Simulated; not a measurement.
# What other settings do to the phonons of SrLiH3 (model cell, started as cubic perovskite with Sr in the octahedra)

Aim: a phonon run on SrLiH3 (model cell, started as cubic perovskite with Sr in the octahedra) at the usual settings, then tests of other inputs against it.

Method: DFT PBEsol, scalar-relativistic, plane waves, PAW.

Report form: the programs' logs are mostly left out.

The structure was built from a prototype and need not be the compound's stable phase.

## 1. The structure

Symmetry: Pm-3m, No. 221, cubic system. Conventional cell: a = 4.592 Å, b = 4.592 Å, c = 4.592 Å, α = 90.00°, β = 90.00°, γ = 90.00°. Nearest to Li lie 12 H at 3.25 Å. Nearest to Sr lie 6 H at 2.30 Å. H has 2 Sr at 2.30 Å nearest. Farther neighbours are not listed.

## 2. Linear response at the zone centre

The cell comes from relaxations at this level that are not shown. The zone centre comes first: it holds the modes that light can see, as far as symmetry allows. The response to a homogeneous field gives the Born charges and the dielectric tensor.

Input file input.yaml:

```yaml
crystal:
  lattice:
    - [4.5923772974, 0.0, 0.0]
    - [0.0, 4.5923772974, 0.0]
    - [0.0, 0.0, 4.5923772974]
  atoms:
    - { symbol: Li, position: [0.0, 0.0, 0.0] }
    - { symbol: Sr, position: [0.5, 0.5, 0.5] }
    - { symbol: H, position: [0.5, 0.5, 0.0] }
    - { symbol: H, position: [0.5, 0.0, 0.5] }
    - { symbol: H, position: [0.0, 0.5, 0.5] }
kpoints:
  mp_grid: { grid: [8, 8, 8] }
hamiltonian:
  xc: pbesol
scf:
  occupations: { method: fixed }
output:
  eigenvalues: true
phonons:
  method: dfpt
  dielectric: true
  rigid_motions: translations
```

The run is started by

```
> dft run input.yaml --threads 8 --pin off --max-ram 14336MiB --backend cpu --events-out ev --progress --plain --runs-dir out
```

Elapsed: 13 s, on 8 threads of Arm Neoverse V2, shared host; peak memory 0.99 GiB; 89 s of CPU time.

Numbers from this step:

```
gap on the k-mesh                                       : 1.664 eV
volume per atom                                         : 19.37 Å³
sum-rule residual before enforcement                    : 4.16e-5 eV/Å²
miss of the charge sum rule                             : 0.004104 e
estimated error of the dielectric tensor                : 0.01137
estimated error of the Born charges                     : 0.01188 e
point group                                             : m-3m
highest optical mode at the zone centre (no LO-TO term) : 1287 cm⁻¹
lowest optical zone-centre mode                         : -421.0 cm⁻¹
mean high-frequency dielectric constant                 : 3.841
largest Born charge (third of the trace)                : 1.597 e
top of the zone-centre spectrum with the field          : 1341 cm⁻¹
```

Without the LO-TO term. Patterns of degenerate modes are one choice out of their space. The modes at Γ (shares of kinetic energy by element, %) (negative means imaginary):

```tsv
mode	frequency (cm⁻¹)	symmetry	Li %	Sr %	H %
1	-421.0	T2u	0	0	100
2	-421.0	T2u	0	0	100
3	-421.0	T2u	0	0	100
4	-418.9	T1u	32	0	67
5	-418.9	T1u	32	0	67
6	-418.9	T1u	32	0	67
7	0.0	acoustic	7	90	3
8	0.0	acoustic	7	90	3
9	0.0	acoustic	7	90	3
10	241.6	T1u	60	9	30
11	241.6	T1u	60	9	30
12	241.6	T1u	60	9	30
13	1287.2	T1u	0	1	99
14	1287.2	T1u	0	1	99
15	1287.2	T1u	0	1	99
```

Displacements in mode 2 (-421.0 cm⁻¹), the largest set to 1:
```
Li1  0.00  0.00  0.00
Sr2  0.00  0.00  0.00
H3   0.01  0.83  0.00
H4  -0.01  0.00  1.00
H5   0.00 -0.83 -1.00
```

Displacements in mode 14 (1287.2 cm⁻¹), the largest set to 1:
```
Li1  0.00  0.00  0.00
Sr2  0.00  0.00 -0.01
H3   0.00  0.00  1.00
H4   0.00  0.03 -0.03
H5   0.00  0.00 -0.03
```

Before it was imposed, the acoustic sum rule was missed by 4.2e-5 eV/Å² and the charge sum rule by 0.0041 e. Small misses are needed for a sound result but don't prove that mesh and cutoff are converged. The lowest optical mode is imaginary, 421.0i cm⁻¹, so the energy falls along it.

## 3. Response at finite wavevector

Stability and thermal properties need the whole zone. Linear response on a 4×4×4 q mesh gives force constants as far as a supercell of that size would, and the tensors from the zone-centre run are typed in so that the long-range dipole term is interpolated apart.

input.yaml, the sections that differ from step 2:

```yaml
phonons:
  method: dfpt
  qmesh: [4, 4, 4]
  temperatures: { t_max: 1000, t_step: 50 }
  qpath:
    path:
      - [[0.0, 0.0, 0.0], [0.0, 0.5, 0.0], [0.5, 0.5, 0.0], [0.0, 0.0, 0.0], [0.5, 0.5, 0.5], [0.0, 0.5, 0.0]]
      - [[0.5, 0.5, 0.5], [0.5, 0.5, 0.0]]
    npoints: 10
  non_analytic_term:
    high_frequency_dielectric_tensor: [[3.8409, 0.0, 0.0], [0.0, 3.8409, 0.0], [0.0, 0.0, 3.8409]]
    born_effective_charges:
      - { species: Li, tensor: [[1.4242, 0.0, 0.0], [0.0, 1.4242, 0.0], [0.0, 0.0, 1.4242]] }
      - { species: Sr, tensor: [[1.5973, 0.0, 0.0], [0.0, 1.5973, 0.0], [0.0, 0.0, 1.5973]] }
      - { species: H, tensor: [[-1.0177, 0.0, 0.0], [0.0, -1.0177, 0.0], [0.0, 0.0, -0.9862]] }
      - { species: H, tensor: [[-1.0177, 0.0, 0.0], [0.0, -0.9862, 0.0], [0.0, 0.0, -1.0177]] }
      - { species: H, tensor: [[-0.9862, 0.0, 0.0], [0.0, -1.0177, 0.0], [0.0, 0.0, -1.0177]] }
    source: "zone-centre run at this cell"
# crystal, kpoints, hamiltonian, scf, output: as in step 2
```

Elapsed: 2 min, on 8 threads; peak memory 1.5 GiB; 15 min of CPU time.

This step gave:

* sum-rule residual before enforcement: 7.77e-5 eV/Å²
* lowest frequency on the path: -559.6 cm⁻¹
* highest frequency on the path or at a solved wavevector: 1389 cm⁻¹
* lowest mode on the q mesh (acoustic modes at Γ apart): -559.6 cm⁻¹

Frequencies (cm⁻¹) solved at each irreducible wavevector; negative means imaginary. Frequencies by wavevector, by row:

```tsv
q in reciprocal lattice units	star	mode 1	mode 2	mode 3	mode 4	mode 13	mode 14	mode 15
0 0 0	1	-421	-421	-421	-418.9	1287	1287	1287
0 0 0.25	6	-409.6	-409.6	-380.7	-380.7	1287	1287	1351
0 0 -0.5	3	-396.7	-396.7	-347	-347	1286	1286	1363
0 0.25 0.25	12	-478.1	-380.4	-370.6	-356.9	1286	1296	1357
0 0.25 -0.5	12	-495.1	-370.4	-340.8	-323.3	1286	1299	1367
0 -0.5 -0.5	3	-553.4	-361.6	-361.6	-282.2	1286	1307	1376
0.25 0.25 0.25	8	-491.7	-465.4	-465.4	-280.3	1296	1296	1363
0.25 0.25 -0.5	12	-508.6	-478.6	-471.7	-294.2	1295	1300	1372
0.25 -0.5 -0.5	6	-556.5	-495.6	-495.6	-283.3	1297	1306	1381
-0.5 -0.5 -0.5	1	-559.6	-559.6	-559.6	-280.4	1306	1306	1388
```

Symmetry leaves 10 wavevectors to solve. The lowest mode among them, the acoustic zeros apart, lies at q = (-0.5, -0.5, -0.5) and is imaginary, 559.6i cm⁻¹, so the energy falls along it.

## 4. Test: a typed displacement of 0.3 Å

The change under test: a typed displacement of 0.3 Å. A short step drowns in force noise and a long one picks up anharmonic terms. Against the base run the input also has finite displacements, to which this key belongs, in place of linear response, in the unit cell, no typed dielectric and Born tensors and a cap on SCF iterations.

input.yaml, the sections that differ from step 3:

```yaml
scf:
  occupations: { method: fixed }
  max_iter: 50
phonons:
  method: fd
  supercell: [1, 1, 1]
  amplitude: 0.3
# crystal, kpoints, hamiltonian, output: as in step 3
```

It took 11 s on 8 threads; peak memory 0.59 GiB.

Numbers from this step:

```yaml
sum_rule_residual_before_enforcement: 5.06e-4 eV/Å²
lowest_optical_zone_centre_mode: -421.6 cm⁻¹
```

Without the LO-TO term. Patterns of degenerate modes are one choice out of their space. Modes at Γ, with each element's share of the kinetic energy (negative means imaginary):

```tsv
mode	frequency (cm⁻¹)	symmetry	Li %	Sr %	H %
1	-421.6	T2u	0	0	100
2	-421.6	T2u	0	0	100
3	-421.6	T2u	0	0	100
4	-419.3	T1u	32	0	68
5	-419.3	T1u	32	0	68
6	-419.3	T1u	32	0	68
7	0.0	acoustic	7	90	3
8	0.0	acoustic	7	90	3
9	0.0	acoustic	7	90	3
10	241.2	T1u	61	9	30
11	241.2	T1u	61	9	30
12	241.2	T1u	61	9	30
13	1287.1	T1u	0	1	99
14	1287.1	T1u	0	1	99
15	1287.1	T1u	0	1	99
```

With finite displacements and a typed displacement of 0.3 Å in place of linear response, the modes at Γ move by up to 0.6 cm⁻¹. The program judged the typed step too long and went on with 0.0375 Å, as its log says.

## 5. Test: listed wavevectors

The change under test: listed wavevectors. Wavevectors can be solved one by one, with no interpolation. Against the base run the input also has no typed dielectric and Born tensors.

Edit input.yaml of step 4 so:

```diff
@@ -17,3 +17,2 @@
   occupations: { method: fixed }
-  max_iter: 50
 output:
@@ -21,4 +20,3 @@
 phonons:
-  method: fd
-  supercell: [1, 1, 1]
-  amplitude: 0.3
+  method: dfpt
+  qpoints: [[0.5, 0, 0], [0.5, 0.5, 0], [0.25, 0, 0]]
```

Wall time 33 s (8 threads); peak memory 0.84 GiB; 4.1 min of CPU time.

Numbers from this step:

| Quantity | Value |
| --- | --- |
| sum-rule residual before enforcement | 7.77e-5 eV/Å² |
| lowest optical zone-centre mode | -421.0 cm⁻¹ |

Frequencies (cm⁻¹) solved at each listed wavevector; negative means imaginary. Points related by symmetry give equal rows. Frequencies by wavevector, by row:

```tsv
q in reciprocal lattice units	mode 1	mode 2	mode 3	mode 4	mode 13	mode 14	mode 15
0.5 0 0	-396.7	-396.7	-347	-347	1286	1286	1363
0.5 0.5 0	-553.4	-361.6	-361.6	-282.2	1286	1307	1376
0.25 0 0	-409.6	-409.6	-380.7	-380.7	1287	1287	1351
```

Without the LO-TO term. Patterns of degenerate modes are one choice out of their space. Modes at Γ, with each element's share of the kinetic energy (negative means imaginary):

(Unchanged from step 2.)

Solved one by one, the lowest modes are -396.7 cm⁻¹ at q = (0.5, 0, 0), -553.4 cm⁻¹ at q = (0.5, 0.5, 0) and -409.6 cm⁻¹ at q = (0.25, 0, 0).

## 6. Outcome

```yaml
highest_optical_mode_at_the_zone_centre_no_lo_to_term_base: 1287 cm⁻¹
lowest_optical_zone_centre_mode_base: -421 cm⁻¹
highest_optical_mode_at_the_zone_centre_no_lo_to_term_a_typed_displacement_of_0p3_a: 1287 cm⁻¹
lowest_optical_zone_centre_mode_a_typed_displacement_of_0p3_a: -422 cm⁻¹
highest_optical_mode_at_the_zone_centre_no_lo_to_term_listed_wavevectors: 1287 cm⁻¹
lowest_optical_zone_centre_mode_listed_wavevectors: -421 cm⁻¹
```

In words: With finite displacements and a typed displacement of 0.3 Å in place of linear response, the modes at Γ move by up to 0.6 cm⁻¹. The program judged the typed step too long and went on with 0.0375 Å, as its log says. Solved one by one, the lowest modes are -396.7 cm⁻¹ at q = (0.5, 0, 0), -553.4 cm⁻¹ at q = (0.5, 0.5, 0) and -409.6 cm⁻¹ at q = (0.25, 0, 0). The base run itself has imaginary modes: it ran to its end, but the structure is not a minimum. The starting cell was built on a prototype and not taken from a measurement, so the phase need not exist. These are harmonic frequencies at zero temperature: anharmonic shifts, linewidths and thermal expansion are left out.

[Logs are printed without paths, hosts, clocks, repeated set-up lines and the standing remarks that a program may print on its own settings, such as how far it seeks lower states.]

[Hosts, paths, dates, database ids (printed as entryN), source tags and the programs' standing remarks are cut or masked in the printed files.]
